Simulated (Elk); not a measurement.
# FeSi: which magnetic order is lowest

Aim: find out whether FeSi carries moments, and which collinear order costs least.

Calculated with Elk 11.2.3 (patched build); PBE; all-electron APW+lo, Dirac cores, scalar-relativistic bands.

The database entry behind the starting cell differs from later determinations by our own check (an axis about 1.4 % long against later determinations), so it need not match the best structure at ambient conditions.

## (1) The structure

Symmetry: P2_13, No. 198, cubic system. The conventional cell has a = 4.551 Å, b = 4.551 Å, c = 4.551 Å, α = 90.00°, β = 90.00°, γ = 90.00°. Fe has 7 Si at 2.32 to 2.55 Å nearest. Nearest to Si lie 7 Fe at 2.32 to 2.55 Å. Farther neighbours are not listed.

## (2) Order 1, typed as ferro ++++

The parallel start comes first: it fits the smallest cell, keeps the most symmetry and shows whether parallel moments form.

Moments are seeded by fields in the spheres (the last three columns under atoms), set against the wanted direction and reduced each loop.

The input, elk.in:

```
tasks
  0
  33
  73

xctype
  20

rgkmax
  7.0

nempty
  8

swidth
  0.005512

reducebf
  0.5

epsengy
  1e-05

maxscl
  100

lmaxi
  3

spinpol
  .true.

sppath
  './'

avec
  8.59957667533 0.00000000000 0.00000000000
  0.00000000000 8.59957667533 0.00000000000
  0.00000000000 0.00000000000 8.59957667533

atoms
  2
  'Fe.in'
  4
  0.1365200000 0.1365200000 0.1365200000   0.000000 0.000000 -0.140000
  0.3634800000 0.8634800000 0.6365200000   0.000000 0.000000 -0.140000
  0.6365200000 0.3634800000 0.8634800000   0.000000 0.000000 -0.140000
  0.8634800000 0.6365200000 0.3634800000   0.000000 0.000000 -0.140000
  'Si.in'
  4
  0.8424000000 0.8424000000 0.8424000000   0.000000 0.000000 0.000000
  0.6576000000 0.1576000000 0.3424000000   0.000000 0.000000 0.000000
  0.3424000000 0.6576000000 0.1576000000   0.000000 0.000000 0.000000
  0.1576000000 0.3424000000 0.6576000000   0.000000 0.000000 0.000000

ngridk
  10 10 10

plot3d
  0 0 0
  1 0 0
  0 1 0
  0 0 1
  23 23 23
```

Launch:

```
OMP_NUM_THREADS=16 elk
```

Numbers of over 12 decimals in the logs are rounded to 6 here.

The log of the run:

```text
Warning(init1): few empty states an atom for a second variation :    8.000000000
 they are its basis, with spin, DFT+U, afieldc (12 by default), in Hartree-Fock and RDMFT; 30 and more for pressures
Warning(gndstate): the lowest level lies among the core levels :   -2.816432782      -2.932657005
 is it the species file's wish, or a core state in the basis a second time?
Warning(gndstate): core states of species 2 leak from the muffin-tin :   0.2570186278E-02

--- INFO.OUT ---
┌─────────────────────────┐
│ Elk code version 11.2.3 │
└─────────────────────────┘

All units are atomic (Hartree, Bohr, etc.)

┌─────────────────────────────────────────────────┐
│ Ground-state run starting from atomic densities │
└─────────────────────────────────────────────────┘

Lattice vectors :
   8.599576675       0.000000000       0.000000000
   0.000000000       8.599576675       0.000000000
   0.000000000       0.000000000       8.599576675

Reciprocal lattice vectors :
  0.7306389075       0.000000000       0.000000000
   0.000000000      0.7306389075       0.000000000
   0.000000000       0.000000000      0.7306389075

Unit cell volume      :    635.9620773
Brillouin zone volume :   0.3900393157

Muffin-tin inner radius fraction :   0.1000000000E-01

Nuclei treated as point charges

Species : 1 (Fe)
 parameters loaded from : Fe.in
 name : iron
 nuclear charge    :   -26.00000000
 electronic charge :    26.00000000
 atomic mass :    101799.2075
 muffin-tin radius :    2.259594305
 number of radial points in muffin-tin :    993
 inner part over the whole radius :   0.9917170785E-02
 number on inner part of muffin-tin    :    699
 approximate nuclear radius :   0.7160107270E-04
 number of mesh points to nuclear radius :    333
 atomic positions (lattice), magnetic fields (Cartesian) :
  1 :   0.00000000  0.00000000  0.00000000    0.00000000  0.00000000 -0.14000000
  2 :   0.22696000  0.72696000  0.50000000    0.00000000  0.00000000 -0.14000000
  3 :   0.50000000  0.22696000  0.72696000    0.00000000  0.00000000 -0.14000000
  4 :   0.72696000  0.50000000  0.22696000    0.00000000  0.00000000 -0.14000000

Species : 2 (Si)
 parameters loaded from : Si.in
 name : silicon
 nuclear charge    :   -14.00000000
 electronic charge :    14.00000000
 atomic mass :    51196.73458
 muffin-tin radius :    2.071294779
 number of radial points in muffin-tin :    793
 inner part over the whole radius :   0.9890860983E-02
 number on inner part of muffin-tin    :    552
 approximate nuclear radius :   0.5963282101E-04
 number of mesh points to nuclear radius :    247
 atomic positions (lattice), magnetic fields (Cartesian) :
  1 :   0.70588000  0.70588000  0.70588000    0.00000000  0.00000000  0.00000000
  2 :   0.52108000  0.02108000  0.20588000    0.00000000  0.00000000  0.00000000
  3 :   0.20588000  0.52108000  0.02108000    0.00000000  0.00000000  0.00000000
  4 :   0.02108000  0.20588000  0.52108000    0.00000000  0.00000000  0.00000000

Total number of atoms per unit cell :    8
Total muffin-tin volume :    342.1966500
 ratio of muffin-tin to unit cell volume :   0.5380771310

Spin treatment :
 spin-polarised
 global magnetic field (Cartesian) :    0.000000000       0.000000000       0.000000000
 collinear magnetisation in z-direction

Number of Bravais lattice symmetries :   48
Number of crystal symmetries         :   12
Crystal has no inversion symmetry
Complex Hermitian eigensolver will be used

k-point grid :     10    10    10
k-point offset :    0.000000000       0.000000000       0.000000000
k-point set is reduced with full crystal symmetry group
Total number of k-points :      100

Muffin-tin radius times maximum |G+k| :    7.000000000
 using average radius
Maximum |G+k| for APW functions       :    3.232592599
Maximum (1/2)|G+k|²                   :    5.224827456
Maximum |G| for potential and density :    12.00000000
Constant for pseudocharge density :    7
 order of it for each species :   14  14
 order of it for pair densities of each species (exact exchange by exxq0 0: 14) :   11   8
Radial integration step length :    1

G-vector grid sizes :     35    35    35
Number of G-vectors :    18613

Maximum angular momentum used for
 APW functions            :    8
 outer part of muffin-tin :    6
 inner part of muffin-tin :    3

Total nuclear charge    :   -160.0000000
Total core charge       :    80.00000000
Total valence charge    :    80.00000000
Total excess charge     :    0.000000000
Total electronic charge :    160.0000000

Effective Wigner radius, rₛ :   0.9826696488

Number of empty states         :     64
Total number of valence states :    210
Total number of core states    :     80

Third-order local-orbitals added for an l without core states : T
Total number of local-orbitals :    108

Exchange-correlation functional :     20     0     0
 Perdew-Burke-Ernzerhof, Phys. Rev. Lett. 77, 3865 (1996)
 gradient requirement :    1
 generalised gradient approximation (GGA)

Smearing type :    3
 Fermi-Dirac
Smearing width :   0.5512000000E-02
Effective electronic temperature (K) :    1740.551937

Mixing type :    3
 Broyden mixing, J. Phys. A: Math. Gen. 17, L317 (1984)

Kohn-Sham potential initialised from atomic data

┌──────────────────────────────┐
│ Self-consistent loop started │
└──────────────────────────────┘

┌─────────────────┐
│ Loop number : 1 │
└─────────────────┘

Energies :
 Fermi                       :     0.285387
 sum of occupied eigenvalues :     -3577.8652757688
 electron kinetic            :      6321.7092599428
 core electron kinetic       :      5740.6483089308
 Coulomb                     :     -12266.853051375
 Coulomb potential           :     -9484.5507643724
 nuclear-nuclear             :     -1120.0151437582
 electron-nuclear            :     -12845.793400917
 Hartree                     :      1698.9554933009
 Madelung                    :     -7524.5776691885
 xc potential                :     -414.66691904132
 xc effective B-field        :    -0.240333
 external B-field            :      0.000000
 exchange                    :     -300.52363701368
 correlation                 :     -7.172937
 electron entropic           :    -0.16287065695176E-01
 total energy                :     -6252.8566527102
 (external B-field energy excluded from total)

Density of states at Fermi energy :    166.9151189
 (states/Hartree/unit cell)

Estimated indirect band gap :   0.6795007453E-04
 from k-point 86 to k-point 67
Estimated direct band gap   :   0.2074711938E-02
 at k-point 70

Charges :
 core                        :    80.00000000
 valence                     :    80.00000000
 interstitial                :    12.22230726
 muffin-tins (core leakage)
  species : 1 (Fe)
[...]
electron entropic           :    -0.16287267492566E-01
 total energy                :     -6253.7379856374
 (external B-field energy excluded from total)

Density of states at Fermi energy :    166.9235279
 (states/Hartree/unit cell)

Estimated indirect band gap :   0.1119582909E-03
 from k-point 86 to k-point 71
Estimated direct band gap   :   0.2082737572E-02
 at k-point 70

Charges :
 core                        :    80.00000000
 valence                     :    80.00000000
 interstitial                :    12.23164586
 muffin-tins (core leakage)
  species : 1 (Fe)
   atom 1                    :    25.08419950     ( -0.2223432372E-06)
   atom 2                    :    25.08419950     ( -0.2223432372E-06)
   atom 3                    :    25.08419950     ( -0.2223432372E-06)
   atom 4                    :    25.08419950     ( -0.2223432372E-06)
  species : 2 (Si)
   atom 1                    :    11.85788904     (  0.2743346887E-02)
   atom 2                    :    11.85788904     (  0.2743346887E-02)
   atom 3                    :    11.85788904     (  0.2743346887E-02)
   atom 4                    :    11.85788904     (  0.2743346887E-02)
 total in muffin-tins        :    147.7683541
 total calculated charge     :    159.9886723
 total charge                :    160.0000000
 error                       :   0.1132766943E-01

Moments :
 interstitial                :  -0.4626798420
 muffin-tins
  species : 1 (Fe)
   atom 1                    :    1.689570712
   atom 2                    :    1.689570712
   atom 3                    :    1.689570712
   atom 4                    :    1.689570712
  species : 2 (Si)
   atom 1                    :  -0.1076056283
   atom 2                    :  -0.1076056283
   atom 3                    :  -0.1076056283
   atom 4                    :  -0.1076056283
 total in muffin-tins        :    6.327860336
 total moment                :    5.865180494

RMS change in Kohn-Sham potential (target) :    4.828192899     (  0.1000000000E-05)
Absolute change in total energy (target)   :   0.8813329271     (  0.1000000000E-04)

[... loops 3 to 25 left out ...]

┌──────────────────┐
│ Loop number : 26 │
└──────────────────┘

Energies :
 Fermi                       :     0.381582
 sum of occupied eigenvalues :     -3563.4740279921
 electron kinetic            :      6323.0275913659
 core electron kinetic       :      5740.8946408640
 Coulomb                     :     -12267.013764471
 Coulomb potential           :     -9487.8998068782
 nuclear-nuclear             :     -1120.0151437582
 electron-nuclear            :     -12842.622033238
 Hartree                     :      1695.6234125252
 Madelung                    :     -7523.0638610317
 xc potential                :     -398.57450027701
 xc effective B-field        :    -0.27309873635222E-01
 external B-field            :      0.000000
 exchange                    :     -300.30647907057
 correlation                 :     -7.179654
 electron entropic           :    -0.20280667235018E-01
 total energy                :     -6251.4925866119
 (external B-field energy excluded from total)

Density of states at Fermi energy :    207.6205064
 (states/Hartree/unit cell)

Estimated indirect band gap :   0.2979508738E-03
 from k-point 15 to k-point 62
Estimated direct band gap   :   0.9698679379E-03
 at k-point 40

Charges :
 core                        :    80.00000000
 valence                     :    80.00000000
 interstitial                :    12.27948124
 muffin-tins (core leakage)
  species : 1 (Fe)
   atom 1                    :    24.97549874     ( -0.2223431856E-06)
   atom 2                    :    24.97549874     ( -0.2223431856E-06)
   atom 3                    :    24.97549874     ( -0.2223431856E-06)
   atom 4                    :    24.97549874     ( -0.2223431856E-06)
  species : 2 (Si)
   atom 1                    :    11.95463095     (  0.2570186147E-02)
   atom 2                    :    11.95463095     (  0.2570186147E-02)
   atom 3                    :    11.95463095     (  0.2570186147E-02)
   atom 4                    :    11.95463095     (  0.2570186147E-02)
 total in muffin-tins        :    147.7205188
 total calculated charge     :    159.9893692
 total charge                :    160.0000000
 error                       :   0.1063083574E-01

Moments :
 interstitial                :  -0.1101629722
 muffin-tins
  species : 1 (Fe)
   atom 1                    :   0.5617431041
   atom 2                    :   0.5617431041
   atom 3                    :   0.5617431041
   atom 4                    :   0.5617431041
  species : 2 (Si)
   atom 1                    :  -0.3114630576E-01
   atom 2                    :  -0.3114630576E-01
   atom 3                    :  -0.3114630576E-01
   atom 4                    :  -0.3114630576E-01
 total in muffin-tins        :    2.122387194
 total moment                :    2.012224221

RMS change in Kohn-Sham potential (target) :   0.3876383295E-07 (  0.1000000000E-05)
Absolute change in total energy (target)   :   0.5964223419E-05 (  0.1000000000E-04)

Convergence targets achieved

┌──────────────────┐
│ Loop number : 27 │
└──────────────────┘

Energies :
 Fermi                       :     0.381582
 sum of occupied eigenvalues :     -3563.4740193356
 electron kinetic            :      6323.0276049840
 core electron kinetic       :      5740.8946452421
 Coulomb                     :     -12267.013769418
 Coulomb potential           :     -9487.8998064746
 nuclear-nuclear             :     -1120.0151437582
 electron-nuclear            :     -12842.622042922
 Hartree                     :      1695.6234172622
 Madelung                    :     -7523.0638661808
 xc potential                :     -398.57450238899
 xc effective B-field        :    -0.27314709363411E-01
 external B-field            :      0.000000
 exchange                    :     -300.30648176427
 correlation                 :     -7.179654
 electron entropic           :    -0.20280557819601E-01
 total energy                :     -6251.4925803309
 (external B-field energy excluded from total)

Density of states at Fermi energy :    207.6199427
 (states/Hartree/unit cell)

Estimated indirect band gap :   0.2979480312E-03
 from k-point 15 to k-point 62
Estimated direct band gap   :   0.9682156955E-03
 at k-point 40

Charges :
 core                        :    80.00000000
 valence                     :    80.00000000
 interstitial                :    12.27948147
 muffin-tins (core leakage)
  species : 1 (Fe)
   atom 1                    :    24.97549846     ( -0.2223431093E-06)
   atom 2                    :    24.97549846     ( -0.2223431093E-06)
   atom 3                    :    24.97549846     ( -0.2223431093E-06)
   atom 4                    :    24.97549846     ( -0.2223431093E-06)
  species : 2 (Si)
   atom 1                    :    11.95463117     (  0.2570186278E-02)
   atom 2                    :    11.95463117     (  0.2570186278E-02)
   atom 3                    :    11.95463117     (  0.2570186278E-02)
   atom 4                    :    11.95463117     (  0.2570186278E-02)
 total in muffin-tins        :    147.7205185
 total calculated charge     :    159.9893692
 total charge                :    160.0000000
 error                       :   0.1063083654E-01

Moments :
 interstitial                :  -0.1101726008
 muffin-tins
  species : 1 (Fe)
   atom 1                    :   0.5617933115
   atom 2                    :   0.5617933115
   atom 3                    :   0.5617933115
   atom 4                    :   0.5617933115
  species : 2 (Si)
   atom 1                    :  -0.3114905054E-01
   atom 2                    :  -0.3114905054E-01
   atom 3                    :  -0.3114905054E-01
   atom 4                    :  -0.3114905054E-01
 total in muffin-tins        :    2.122577044
 total moment                :    2.012404443

┌──────────────────────────────┐
│ Self-consistent loop stopped │
└──────────────────────────────┘

Warning : the lowest level lies among the core levels :   -2.816432782      -2.932657005

Warning : core states of species 2 leak from the muffin-tin :   0.2570186278E-02

Wrote STATE.OUT
```

Elapsed: 9.7 min, on 16 threads of Arm Neoverse V2, shared host; peak memory 1.9 GiB.

Spin moment in the muffin-tin sphere by atom:

| atom | spin moment in the muffin-tin sphere (μB) |
| --- | --- |
| Fe1 | 0.562 |
| Fe2 | 0.562 |
| Fe3 | 0.562 |
| Fe4 | 0.562 |
| Si5 | -0.031 |
| Si6 | -0.031 |
| Si7 | -0.031 |
| Si8 | -0.031 |

Numbers from this step:

| Property | Result |
| --- | --- |
| density of states at the Fermi level | 7.630 states/eV/cell |
| moment between the spheres | -0.1102 μB |
| magnetization | 2.012 μB |
| final state | ferromagnetic |

After 27 cycles the largest moment stands at 0.562 μB.

(Continued in part 2 of 2.)

[Logs and program files are shortened in this print: banners, set-up blocks, solver, clock and traceback lines can be left out without a mark of their own.]

[Logs are printed without paths, hosts, clocks, repeated set-up lines and the standing remarks that a program may print on its own settings, such as how far it seeks lower states.]

[Hosts, paths, dates, database ids (printed as entryN), source tags and the programs' standing remarks are cut or masked in the printed files.]

[Where a cell is said to come from a database of computed structures, the database is the Materials Project.]
